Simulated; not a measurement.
# Structural relaxation of random alloy of the zinc-blende AlAs-InAs line, x = 0.25 (64 atoms)

How does random alloy of the zinc-blende AlAs-InAs line, x = 0.25 (64 atoms) relax, and what do bonds, charges and levels look like afterwards?

Program: an electronic-structure code. Level of theory: Kohn-Sham DFT, PBE, PAW (set soft_2), plane waves. Results are calculated unless marked as measured.

## 1. The starting structure

The cell holds 64 atoms: 24 Al, 32 As and 8 In. Its edges and angles: a = 11.690 Å, b = 11.690 Å, c = 11.690 Å, α = 90.0°, β = 90.0°, γ = 90.0°. It derives from AlAs (zinc-blende AlAs-InAs) and InAs, repeated 2×2×2. Zinc-blende AlAs-InAs: 64 atoms, 8 of 32 Al sites given to In at random, cell and internal coordinates interpolated linearly between the end members (Vegard's rule); not relaxed, displaced by a Gaussian of 0.02 Å. Lattice constants are starting values near those of PBE.

Before any run, some limits are plain. The host structure and its lattice constant were typed by rule, without a check against the phase diagram.

## 2. Single point at the start

A single point comes first, to see the forces before anything moves.

File input.yaml:

```yaml
crystal:
  lattice:
    - [11.69, 0.0, 0.0]
    - [0.0, 11.69, 0.0]
    - [0.0, 0.0, 11.69]
  atoms:
    - { symbol: Al, position: [0.00278, 0.99895, 0.9991] }
    - { symbol: As, position: [0.12316, 0.12648, 0.12106] }
    - { symbol: Al, position: [0.00299, 0.2487, 0.25055] }
    - { symbol: As, position: [0.12457, 0.3775, 0.37148] }
    - { symbol: Al, position: [0.24945, 0.99934, 0.25194] }
    - { symbol: As, position: [0.37312, 0.1247, 0.3735] }
    - { symbol: Al, position: [0.25007, 0.251, 0.99812] }
    - { symbol: As, position: [0.37696, 0.37654, 0.12586] }
    - { symbol: In, position: [0.00154, 0.99883, 0.49979] }
    - { symbol: As, position: [0.1234, 0.12454, 0.62591] }
    - { symbol: Al, position: [0.99882, 0.24932, 0.74882] }
    - { symbol: As, position: [0.12355, 0.37385, 0.87498] }
    - { symbol: Al, position: [0.24809, 0.0004, 0.75284] }
    - { symbol: As, position: [0.37627, 0.12467, 0.87348] }
    - { symbol: Al, position: [0.24872, 0.2529, 0.50009] }
    - { symbol: As, position: [0.37391, 0.37533, 0.62859] }
    - { symbol: Al, position: [0.00021, 0.50106, 0.00051] }
    - { symbol: As, position: [0.1244, 0.62305, 0.1244] }
    - { symbol: In, position: [0.99964, 0.751, 0.25144] }
    - { symbol: As, position: [0.12659, 0.87549, 0.37651] }
    - { symbol: Al, position: [0.24871, 0.50214, 0.25088] }
    - { symbol: As, position: [0.37449, 0.62584, 0.37487] }
    - { symbol: Al, position: [0.25194, 0.7526, 0.00374] }
    - { symbol: As, position: [0.37261, 0.87253, 0.12414] }
    - { symbol: In, position: [0.00027, 0.5015, 0.50054] }
    - { symbol: As, position: [0.12154, 0.62448, 0.62642] }
    - { symbol: In, position: [0.00039, 0.7513, 0.74962] }
    - { symbol: As, position: [0.12466, 0.87532, 0.8757] }
    - { symbol: Al, position: [0.25034, 0.5002, 0.74885] }
    - { symbol: As, position: [0.37565, 0.62521, 0.87693] }
    - { symbol: In, position: [0.25205, 0.75032, 0.49936] }
    - { symbol: As, position: [0.37391, 0.87572, 0.62513] }
    - { symbol: Al, position: [0.49941, 7.0e-05, 0.99894] }
    - { symbol: As, position: [0.62619, 0.12424, 0.12709] }
    - { symbol: Al, position: [0.50069, 0.25102, 0.24813] }
    - { symbol: As, position: [0.62529, 0.37627, 0.37337] }
    - { symbol: Al, position: [0.74954, 6.0e-05, 0.24765] }
    - { symbol: As, position: [0.87554, 0.12645, 0.37353] }
    - { symbol: Al, position: [0.7506, 0.24775, 0.99993] }
    - { symbol: As, position: [0.87224, 0.37692, 0.1257] }
    - { symbol: Al, position: [0.49996, 0.99867, 0.50218] }
    - { symbol: As, position: [0.62837, 0.12182, 0.62711] }
    - { symbol: Al, position: [0.50278, 0.25058, 0.74795] }
    - { symbol: As, position: [0.62648, 0.37469, 0.87397] }
    - { symbol: Al, position: [0.7479, 0.00094, 0.75136] }
    - { symbol: As, position: [0.87393, 0.12589, 0.87304] }
    - { symbol: Al, position: [0.75137, 0.25008, 0.49968] }
    - { symbol: As, position: [0.87483, 0.37649, 0.62628] }
    - { symbol: Al, position: [0.50091, 0.50024, 0.00013] }
    - { symbol: As, position: [0.62606, 0.6254, 0.12617] }
    - { symbol: Al, position: [0.49947, 0.74583, 0.25178] }
    - { symbol: As, position: [0.62874, 0.87576, 0.37483] }
    - { symbol: In, position: [0.74977, 0.4998, 0.25003] }
    - { symbol: As, position: [0.87308, 0.62412, 0.37329] }
    - { symbol: Al, position: [0.75043, 0.74949, 0.00085] }
    - { symbol: As, position: [0.8747, 0.87669, 0.12537] }
    - { symbol: In, position: [0.50375, 0.49676, 0.49889] }
    - { symbol: As, position: [0.62654, 0.62933, 0.62457] }
    - { symbol: In, position: [0.50007, 0.74961, 0.75228] }
    - { symbol: As, position: [0.62451, 0.87616, 0.87445] }
    - { symbol: Al, position: [0.74782, 0.50054, 0.75086] }
    - { symbol: As, position: [0.87721, 0.62481, 0.87394] }
    - { symbol: Al, position: [0.75096, 0.75041, 0.50048] }
    - { symbol: As, position: [0.87487, 0.87699, 0.62563] }
kpoints:
  mp_grid: { grid: [2, 2, 2] }
hamiltonian:
  xc: pbe
scf:
  occupations: { method: fermi_dirac, width: 0.1 }
output:
  forces: true
```

The run is started by

```bash
$ dft run input.yaml --threads 6 --pin off --max-ram 102400MiB --backend cuda --events-out ev --progress --plain --runs-dir out
```

Numbers of over 12 decimals in the logs are rounded to 6 here.

The program printed:

```text
Engine: dft, x86_64-unknown-linux-gnu
Pseudopotentials: kind: paw
Pseudopotential: Al, paw, valence charge 3, recommended cutoff 420 eV (normal), Al.paw
Pseudopotential: As, paw, valence charge 15, recommended cutoff 420 eV (normal), As.paw
Pseudopotential: In, paw, valence charge 13, recommended cutoff 420 eV (normal), In.paw
[... 5 lines on functional and potentials left out ...]
concurrent solve slots: 4 of 6 are kept, ahead of what memory takes: no pass of the eigensolver takes more rounds on 4
device memory: the entry about to start is reckoned to put 17.7 GiB on a device that reports 78.6 GiB free
GPU FFT provider: cuFFT
GPU libraries: cuBLAS 13.8.2, cuFFT 12.4.0, cuSOLVER 12.3.4
Crystal: 64 atoms, lattice volume = 1597.510 Å³
Basis set: ecut = 420 eV, 31343 PW (Γ), exchange–correlation on 160×160×160 points (8 copies of the dense FFT grid, shifted against one another)
Bands: 392, of which v1, the nominal top of the filled ones, is band 328 counted from 1 (327 counted from 0)
Symmetry: 1 space group operations
Space group: P1 (ITA 1), of the structure as read, at distance tolerance 1.2e-4 Å
k-points: 8
[... 7 lines on functional and potentials left out ...]
Initial density: superposition of atomic densities (neutral atoms: chi_scale 0, normalization atom), corrected by the library's trained network
Initial wavefunctions: pseudopotential atomic-orbital guess
GPU buffer pool allocated for 512000 grid points (all kernels)
GPU transforms: local potential and band sums: pruned to the plane-wave sphere, on 80×80×80
Functional: x = pbe(κ = 0.804, μ = 0.219515), c = pbe(β = 0.066725)
SCF iter   1: F=—  HF=-213103.077618 eV  |F-HF|=—  |Δ(HF+E_count)|=         —  Δρ=2.02e-3  dr2=1.41e-1  ethr=1.77e-3  ⟨swp⟩=6.5  Hψ=12242  notcnv=0  defer=2
preconditioner: auto → Resta (q_TF=auto, 2.352 Å⁻¹)  ε∞=3.7  [insulator: Δε(μ)=1.023 eV  Ē_g=10.367 eV  σ=0.100 eV  W_gap=0.99  n_scr=364 (ndim 8)  ℏωp=17.0 eV  f_vac=0.028  D(μ)=0.06/eV (n_scr^D=0)  ε∞_Penn≈3.7]
SCF iter   2: F=—  HF=-213103.041296 eV  |F-HF|=—  |Δ(HF+E_count)|=   3.63e-2  Δρ=9.65e-4  dr2=3.09e-2  ethr=2.14e-5  ⟨swp⟩=2.0  Hψ=3803  notcnv=0  defer=9
SCF iter   3: F=—  HF=-213103.037674 eV  |F-HF|=—  |Δ(HF+E_count)|=   3.62e-3  Δρ=2.62e-4  dr2=1.99e-3  ethr=4.72e-6  ⟨swp⟩=2.0  Hψ=3988  notcnv=0  defer=7
automatic band count: iteration 3 solves 390 bands in place of 392: the levels show a gap, and the empty bands left out lie too high to hold charge; the band table lists the bands solved (type scf.n_extra_bands for more)
SCF iter   4: F=—  HF=-213103.039551 eV  |F-HF|=—  |Δ(HF+E_count)|=   1.88e-3  Δρ=1.07e-4  dr2=4.33e-4  ethr=3.03e-7  ⟨swp⟩=2.0  Hψ=5612  notcnv=0  defer=7
SCF iter   5: F=—  HF=-213103.036909 eV  |F-HF|=—  |Δ(HF+E_count)|=   2.64e-3  Δρ=4.84e-5  dr2=5.58e-5  ethr=6.60e-8  ⟨swp⟩=2.0  Hψ=5612  notcnv=0  defer=7
SCF iter   6: F=—  HF=-213103.040679 eV  |F-HF|=—  |Δ(HF+E_count)|=   3.77e-3  Δρ=1.26e-5  dr2=3.23e-6  ethr=8.50e-9  ⟨swp⟩=2.0  Hψ=4016  notcnv=0  defer=7
SCF iter   7: F=—  HF=-213103.040685 eV  |F-HF|=—  |Δ(HF+E_count)|=   5.58e-6  Δρ=4.40e-6  dr2=6.83e-7  ethr=4.92e-10  ⟨swp⟩=2.0  Hψ=5616  notcnv=0  defer=7
SCF iter   8: F=-213103.040685 eV  HF=-213103.040685 eV  |F-HF|=4.23e-8  |Δ(HF+E_count)|=   3.73e-7  Δρ=1.18e-6  dr2=2.27e-8  ethr=1.52e-11  ⟨swp⟩=2.0  Hψ=11392  notcnv=0
SCF 1 converged in 8 iterations: F = -213103.040685 eV  dr2 = 2.27e-8
  greatest PAW one-centre occupation: 0.999 electrons in one spin orbital (limit 2), on the As atom at site 25 (counted from 0), in its partial waves of l = 2
SCF converged after 8 iterations
Free energy (F): -213103.040685 eV
Harris-Foulkes:  -213103.040685 eV  (|F-HF|=4.23e-8)
Internal energy: -213103.036687 eV  (E = F + TS)
E sigma→0 (E₀):  -213103.038686 eV
Entropy (-TS):   -0.003998 eV (-0.062 meV/atom)
Fermi energy:    6.962084 eV
--- Per-component energies (eV) ---
  E_band       = -9212.984262
  E_kinetic    = 5783.368037
  E_local      = -83023.525466  (includes V_loc(G=0)·N_el)
  E_nonlocal   = -18269.825885
  E_hartree    = 42713.141767
  E_xc         = -5198.291855
  E_vxc        = -4010.533715  (∫ρ·V_xc dr)
  E_paw        = -103198.513672  (= ΣΔE_a)
  E_vpaw       = 4881.248866  (= ΣTr[D̂ρ^β])
  E_aug_tail   = 0.000427  (compensation charges beyond the density's cutoff)
  E_ewald      = -51909.390040
  E_smearing   = -0.003998  (= −TS)
  E_closure    = 0.000000  (closes the sum)
  Σ components = -213103.040685   (vs F -213103.040685, Δ=0.00e0)
--- Forces (eV/Å), atoms counted from 1 ---
  atom   1  Al    -0.42182486     0.18795716    -0.04189094
  atom   2  As     0.33587209    -0.16566835     0.33135953
  atom   3  Al    -0.35046130     0.18677140    -0.29313819
  atom   4  As     0.77368002    -0.83505684    -0.38207177
  atom   5  Al    -0.10639205     0.10106372    -0.36763933
  atom   6  As     0.25391209     0.14799199     0.24364414
  atom   7  Al     0.15088620     0.00871420     0.06574575
  atom   8  As    -0.23210293    -0.02855563    -0.09523610
  atom   9  In    -0.31059495     0.28278393    -0.09074924
  atom  10  As     0.94416137     0.91936854     0.72242287
  atom  11  Al     0.00220566     0.08120820     0.07809492
  atom  12  As     0.06627068     0.16309733    -0.10336611
  atom  13  Al     0.15362871     0.07507339    -0.20325580
  atom  14  As    -0.01190515     0.14758036     0.06840613
[...]
atom  63  Al     0.16235824     0.08499613    -0.06312149
  atom  64  As    -1.61223531    -0.09147226     0.01242317
  max |Σ_I F_I| component: 4.27e-6 eV/Å
```

Elapsed: 8.5 s, on 1 × NVIDIA H100 80GB HBM3 with 6 threads of AMD EPYC 7R13 (Zen 3), shared host; peak memory 1.4 GiB; 8.1 s of CPU time.

In the SCF lines HF is the Harris–Foulkes energy and dr2 the Hartree energy of the density residual, in eV; the loop may stop once dr2 is under the threshold and the program's other checks hold. Hψ counts applications of the Hamiltonian.

That memory is the host's; the program planned up to 17.7 GiB on the GPU.

Read from the output:

```yaml
free_energy: -213103.0407 eV
free_energy_per_atom: -3329.7350 eV/atom
scf_cycles: 8
r_m_s_force_component: 0.511 eV/Å
longest_force: 2.072 eV/Å
fermi_energy: 6.962 eV
```

The r.m.s. force component of 0.51 eV/Å sets the starting point.

Length of the force by element:

```csv
element,coordination,atoms,mean length of the force (eV/Å),spread,least,most
Al,all,24,0.278,0.142,0.056,0.638
As,all,32,1.07,0.552,0.163,2.07
In,all,8,0.362,0.180,0.131,0.726
```

## 3. Cell and atoms relaxed

The cell is relaxed with the atoms, since the starting lattice needn't suit this functional.

input.yaml, as its differences from that of step 2:

```diff
@@ -15 +15,5 @@
   forces: true
+relax:
+  f_tol: 0.04
+  max_steps: 150
+  cell: {}
```

The program printed:

```text
[...]
GPU FFT provider: cuFFT
GPU libraries: cuBLAS 13.8.2, cuFFT 12.4.0, cuSOLVER 12.3.4
Crystal: 64 atoms, lattice volume = 1597.510 Å³
Basis set: ecut = 420 eV, 31343 PW (Γ), exchange–correlation on 160×160×160 points (8 copies of the dense FFT grid, shifted against one another)
Bands: 394, of which v1, the nominal top of the filled ones, is band 328 counted from 1 (327 counted from 0)
Symmetry: 1 space group operations
[...]
k-points: 8
[...]
GPU buffer pool allocated for 512000 grid points (all kernels)
[...]
SCF iter   1: F=—  HF=-213103.077525 eV  |F-HF|=—  |Δ(HF+E_count)|=         —  Δρ=2.02e-3  dr2=1.41e-1  ethr=1.77e-3  ⟨swp⟩=6.1  Hψ=12468  notcnv=0
[...]
SCF iter   8: F=-213103.040685 eV  HF=-213103.040685 eV  |F-HF|=4.11e-8  |Δ(HF+E_count)|=   4.00e-7  Δρ=1.18e-6  dr2=2.29e-8  ethr=1.52e-11  ⟨swp⟩=2.0  Hψ=11427  notcnv=0
SCF 1 converged in 8 iterations: F = -213103.040685 eV  dr2 = 2.29e-8
[...]
relax step   1: F+E_penalty+E_count = -213103.04068542 eV  Δ(F+E_penalty+E_count) = +0.000e0 eV  max|allowed force component| = 2.068e0 eV/Å  Δτ_max = 0.0000 Å  P = +0.398 GPa  Ω = 1597.510 Å³  (8 SCF iters, dr2 threshold 1.00e-7 eV, accepted)
[...]
relax step   2: F+E_penalty+E_count = -213105.62119003 eV  Δ(F+E_penalty+E_count) = -2.581e0 eV  max|allowed force component| = 1.660e-1 eV/Å  Δτ_max = 0.1949 Å  P = -0.522 GPa  Ω = 1604.670 Å³  energy of the carried Pulay correction = -1.316e-3 eV  (7 SCF iters, dr2 threshold 6.40e-6 eV, accepted)
[...]
relax step   3: F+E_penalty+E_count = -213105.70833183 eV  Δ(F+E_penalty+E_count) = -8.714e-2 eV  max|allowed force component| = 3.212e-2 eV/Å  Δτ_max = 0.0394 Å  P = -0.034 GPa  Ω = 1591.414 Å³  energy of the carried Pulay correction = +1.125e-3 eV  (6 SCF iters, dr2 threshold 1.72e-6 eV, accepted)
[...]
relax step   4: F+E_penalty+E_count = -213105.70985540 eV  Δ(F+E_penalty+E_count) = -1.524e-3 eV  max|allowed force component| = 5.554e-3 eV/Å  Δτ_max = 0.0062 Å  P = +0.002 GPa  Ω = 1590.501 Å³  energy of the carried Pulay correction = +1.294e-3 eV  (7 SCF iters, dr2 threshold 1.21e-8 eV, accepted)
[...]
relax step   5: F+E_penalty+E_count = -213105.70813358 eV  Δ(F+E_penalty+E_count) = +1.722e-3 eV  max|allowed force component| = 5.547e-3 eV/Å  Δτ_max = 0.0000 Å  P = +0.001 GPa  Ω = 1590.501 Å³  stress off target by 1.02e-2 GPa  SCF on the basis re-selected at this cell (its energy is not comparable with the rows above)  (4 SCF iters)
basis re-selected at this cell: Δ(F+E_penalty+E_count) = +1.722e-3 eV, ΔP = -0.001 GPa vs the last step (what re-selecting the basis moved, of the pressure what is left beyond the Pulay correction that the steps carried, after the strain that the cell walked since its last selection, [...]
SCF converged after 4 iterations
Free energy (F): -213105.708134 eV
[...]
Internal energy: -213105.704392 eV  (E = F + TS)
E sigma→0 (E₀):  -213105.706263 eV
Entropy (-TS):   -0.003742 eV (-0.058 meV/atom)
Fermi energy:    7.007951 eV
[...]
--- Forces (eV/Å), atoms counted from 1 ---
  atom   1  Al    -0.00260211     0.00184655     0.00084078
  atom   2  As     0.00088759    -0.00070591     0.00240645
  atom   3  Al    -0.00248096    -0.00181796    -0.00218519
  atom   4  As     0.00086212     0.00120469     0.00145516
  atom   5  Al    -0.00061486     0.00049922    -0.00232015
  atom   6  As     0.00229172    -0.00010438     0.00115656
  atom   7  Al    -0.00115383    -0.00089708    -0.00097005
  atom   8  As     0.00189255    -0.00073420     0.00090514
  atom   9  In    -0.00225755     0.00129585    -0.00139271
  atom  10  As     0.00265173    -0.00089326     0.00006947
  atom  11  Al    -0.00018247    -0.00068740     0.00223313
  atom  12  As     0.00103153     0.00358580    -0.00083334
  atom  13  Al     0.00035166     0.00175043    -0.00039050
  atom  14  As    -0.00002600    -0.00020909     0.00066731
[...]
atom  63  Al    -0.00488284     0.00212602     0.00013934
  atom  64  As     0.00215980    -0.00093624    -0.00113405
  max |Σ_I F_I| component: 4.17e-6 eV/Å
--- Stress (GPa, compression-positive) ---
       -0.000780      -0.000322      -0.001948
       -0.000321       0.002177      -0.008930
       -0.001948      -0.008930       0.000103
  P = ⅓ Tr σ = 0.0005 GPa (0.005 kbar)
--- Band table (eV; the first three rows and the last of 8) ---
[...]
--- Relaxed structure (4 steps of the walk, 4 accepted, 1 SCFs on fresh bases) ---
  F+E_penalty+E_count = -213105.70813358 eV   max|allowed force component| = 5.547e-3 eV/Å   (the final SCF, on the basis selected at the relaxed cell)
  cell:  # Å, volume = 1590.5010 Å³
    - [11.672007, 6.426817241987582e-5, -0.000702175]
    - [6.426817241987582e-5, 11.674250, 0.00102584]
    - [-0.000702175, 0.00102584, 11.672381]
  atoms:
    - { symbol: Al, position: [0.000520528, 1.004058, 0.999882] }
    - { symbol: As, position: [0.126689, 0.125399, 0.123286] }
    - { symbol: Al, position: [0.0025823, 0.248001, 0.245872] }
    - { symbol: As, position: [0.132851, 0.366859, 0.366904] }
[...]
- { symbol: As, position: [0.861779, 0.877655, 0.627012] }
```

It took 17 s on 1 × NVIDIA H100 80GB HBM3 with 6 threads; peak memory 1.6 GiB; 38 s of CPU time.

That memory is the host's; the program planned up to 17.8 GiB on the GPU.

The program notes that the band table was not solved further than the SCF left it.

The steps of the relaxation:

| step | energy less that of the first step (eV) | largest force component (eV/Å) | pressure (GPa) | volume (Å³) |
| --- | --- | --- | --- | --- |
| 1 | 0.0000 | 2.0682 | 0.40 | 1597.51 |
| 2 | -2.5805 | 0.1660 | -0.52 | 1604.67 |
| 3 | -2.6676 | 0.0321 | -0.03 | 1591.41 |
| 4 | -2.6692 | 0.0056 | 0.00 | 1590.50 |
| 5* | -2.6674 | 0.0055 | 0.00 | 1590.50 |

Relaxation steps marked * repeat the geometry before them on a plane-wave basis chosen anew for their cell, so energy and pressure can jump there.

| cell as run | before | after | change |
| --- | --- | --- | --- |
| a (Å) | 11.690 | 11.672 | -0.2 % |
| b (Å) | 11.690 | 11.674 | -0.1 % |
| c (Å) | 11.690 | 11.672 | -0.2 % |
| α (°) | 90.00 | 89.99 | -0.0 % |
| volume (Å³/atom) | 24.96 | 24.85 | -0.4 % |

The atoms that moved most (Å, as changes of fractional coordinates times the final cell):

```
atom      dx      dy      dz  length
As36  -0.009  -0.202   0.004   0.202
As62  -0.114  -0.092   0.137   0.201
As22   0.035  -0.029  -0.190   0.195
As40   0.119  -0.112  -0.099   0.191
As32   0.036   0.184   0.021   0.189
As48  -0.087  -0.136   0.084   0.182
As26   0.142  -0.072   0.081   0.179
As50  -0.105   0.084  -0.115   0.176
```

The relaxation changed the energy by -41.7 meV/atom, and atoms moved by 0.11 Å r.m.s., 0.20 Å at most.

[end of part 1 of 3]

[Logs are printed without paths, hosts, clocks, repeated set-up lines and the standing remarks that a program may print on its own settings, such as how far it seeks lower states.]

[Hosts, paths, dates, database ids (printed as entryN), source tags and the programs' standing remarks are cut or masked in the printed files.]
